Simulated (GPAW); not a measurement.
# 2H-CrTe2 monolayer: work function by functional and basis, part 3 of 3

Aim: the work function of both faces of 2H-CrTe2 monolayer, and its spread over functionals and bases. Where a layer proves gapped, the work function hangs on where the smearing puts the Fermi level, and the band edges take its place.

GPAW 26.7.0; GPAW, PAW setups; layer in a repeated cell with vacuum, relaxation of atoms and in-plane cell (the session's first sound run).

So far, upper work function (eV): step 3 (plane waves, PBE) 4.57; step 7 (OptPBE vdW: xc = "optPBE-vdW", GPAW, PAW setups, GPAW) 4.79; step 8 (self-consistent run: xc = "revPBE") 4.46; step 9 (real-space grid: mode = "fd", PBE, GPAW) 4.58; step 10 (atomic orbitals: mode = "lcao", PBE, GPAW) 4.55.

## (11) Cost and result by level

Times are for 1 thread of INTEL XEON PLATINUM 8581C at 2.30GHz (Emerald Rapids), shared host. The runs compared:

```
no.         run  upper ionisation energy (eV)  time  memory (GiB)
  1          pw                         4.835  12 s          0.18
  2         LDA                         5.115  17 s          0.18
  3     vdW DF2                         5.171  18 s          0.34
  4        RPBE                         4.722  12 s          0.18
  5  optPBE vdW                         5.054  20 s          0.34
  6      revPBE                         4.727  12 s          0.19
  7          fd                         4.841  63 s          0.32
  8        lcao                         4.806  23 s          0.24
```

## (12) Side by side

Results and costs are gathered.

This step: comparison of work functions, dipole and cost (GPAW 26.7.0).

Ladder, by row:

```
      step  code  work function, upper (eV)  work function, lower (eV)  dipole (e Å)  wall time (s)  peak memory (GiB)  threads
        pw  GPAW                       4.57                       4.58       5.07e-5           12.2               0.18        1
       LDA  GPAW                      4.853                      4.862       4.64e-5          16.52               0.18        1
   vdW-DF2  GPAW                       4.91                      4.919       5.03e-5          17.92               0.34        1
      RPBE  GPAW                      4.457                      4.466       5.21e-5          11.73               0.18        1
optPBE-vdW  GPAW                      4.791                        4.8       5.06e-5          19.92               0.34        1
    revPBE  GPAW                      4.463                      4.472       5.17e-5          11.69               0.19        1
        fd  GPAW                      4.577                      4.586       4.95e-4          62.76               0.32        1
      lcao  GPAW                       4.55                      4.559       4.97e-4          22.55               0.24        1
```

## (13) A changed run

One more run, with changed settings.

This step: GPAW, PAW setups; slab in vacuum (GPAW 26.7.0).

The input, run.py:

```python
import json
import numpy as np
from ase import Atoms
from gpaw import GPAW, PW
from gpaw.external import ConstantElectricField

slab = Atoms(
    ['Te', 'Cr', 'Te'],
    positions=[
        [-0.00000, 2.00418, 8.00000],
        [-0.00000, 0.00000, 9.70527],
        [-0.00000, 2.00418, 11.41055]],
    cell=[[3.47135, 0.0, 0.0], [-1.73568, 3.00628, 0.0], [0.0, 0.0, 19.4105]],
    pbc=[True, True, False])

slab.calc = GPAW(mode=PW(400), xc='PBE', kpts={'size': (9, 9, 1), 'gamma': True},
                 occupations={'name': 'fermi-dirac', 'width': 0.05}, nbands='160%',
                 convergence={'density': 1e-05}, maxiter=75,
                 poissonsolver={'dipolelayer': 'xy'},
                 external=ConstantElectricField(3.0, [0, 0, 1]),
                 symmetry={'tolerance': 1e-3}, txt='slab.txt')
result = {}
energy = slab.get_potential_energy()
fermi = slab.calc.get_fermi_level()
v = slab.calc.get_electrostatic_potential().mean((0, 1)) - fermi
n = slab.calc.get_pseudo_density().mean((0, 1))
L = slab.cell[2, 2]
z = np.arange(len(v)) * L / len(v)
low, high = slab.positions[:, 2].min(), slab.positions[:, 2].max()
below, above = np.interp([low - 5.8, high + 5.8], z, v)
slopes = [np.interp(x, z, np.gradient(v, z)) for x in (low - 5.8, high + 5.8)]
eps = np.array([[slab.calc.get_eigenvalues(k, s) for k in range(len(slab.calc.get_ibz_k_points()))]
                for s in range(slab.calc.get_number_of_spins())]) - fermi
top, bottom = eps[eps < 0].max(), eps[eps > 0].min()
dipole = slab.get_dipole_moment()[2]
print(f'energy {energy:.4f} eV, Fermi level {fermi:.4f} eV, dipole {dipole:.5f} e A')
print(f'potential 5.8 A off the faces, from the Fermi level: lower {below:.4f} eV, upper {above:.4f} eV')
print(f'slope of the potential there: lower {slopes[0]:.5f}, upper {slopes[1]:.5f} eV/A')
print(f'nearest levels on the mesh: {top:.4f} and {bottom:.4f} eV')
print('magnetic moment', round(slab.get_magnetic_moment(), 3))
result.update(energy=energy, fermi=fermi, dipole=dipole, below=below, above=above, slopes=slopes, edges=[top, bottom],
              z=z.tolist(), v=v.tolist(), n=n.tolist(), positions=slab.positions.tolist(),
              forces=slab.get_forces(apply_constraint=False).tolist(), moments=slab.get_magnetic_moments().tolist())
json.dump(result, open('result.json', 'w'))
```

Command:

```bash
$ OMP_NUM_THREADS=1 OPENBLAS_NUM_THREADS=1 python run.py
```

Output:

```text
energy -18.3304 eV, Fermi level -3.4631 eV, dipole 1.75112 e A
potential 5.8 A off the faces, from the Fermi level: lower 24.7887 eV, upper -3.6422 eV
slope of the potential there: lower -1.96619, upper 0.04097 eV/A
nearest levels on the mesh: -0.0638 and 0.0649 eV
magnetic moment 0.0
```

Elapsed: 54 s, on 1 thread of INTEL XEON PLATINUM 8581C at 2.30GHz (Emerald Rapids), shared host; peak memory 0.24 GiB.

The run finished. A setting was moved off its sound value on purpose, so it serves as a test and not as the result.

The fault put into the input: a field far too strong (field = 3.0).

Side by side:

```
                     quantity  this run  sound run  difference
dipole along the normal (e·Å)    1.7511   5.066e-5        1.75
```

The two runs differ clearly in the dipole along the normal: 1.75 e·Å against 5.1e-5 e·Å.

## (14) What came out

* work function, upper and lower face (Fermi level placed in the gap by the smearing): 4.570 and 4.580 eV
* ionisation energy from the upper face (highest filled level on the mesh): 4.83 eV
* electron affinity from the upper face (lowest empty Kohn-Sham level on the mesh): 4.31 eV
* dipole along the normal: 5.1e-5 e Å, near the numerical noise

With plane waves and PBE the ionisation energy from the upper face is 4.83 eV and the Kohn-Sham electron affinity 4.31 eV. The levels nearest the Fermi level on the mesh lie 0.525 eV apart, so the slab is gapped there: the smearing puts the Fermi level inside the gap, and from either face the ionisation energy is the work function plus 0.26 eV. Both are Kohn-Sham levels on the mesh, and semilocal gaps are too small, so the affinity tends to come out too large and the ionisation energy too small. Work functions of a gapped slab move with the place of the Fermi level in the gap; over the runs without a planted fault the highest filled level on the mesh lies 4.72 (RPBE) to 5.17 eV (vdW-DF2) under the upper vacuum level. The starting lattice was a guess from atomic radii; the relaxation moved it by -6 %. With elements this heavy, spin-orbit coupling can move band edges by tenths of an eV. The runs had no spin polarisation, so a magnetic state, which thin layers of d-metal atoms can have, wasn't tested. The layer's cell and atoms come from the relaxation; spin-orbit coupling and temperature are left out.

[Logs are printed without paths, hosts, clocks, repeated set-up lines and the standing remarks that a program may print on its own settings, such as how far it seeks lower states.]

[Hosts, paths, dates, database ids (printed as entryN), source tags and the programs' standing remarks are cut or masked in the printed files.]
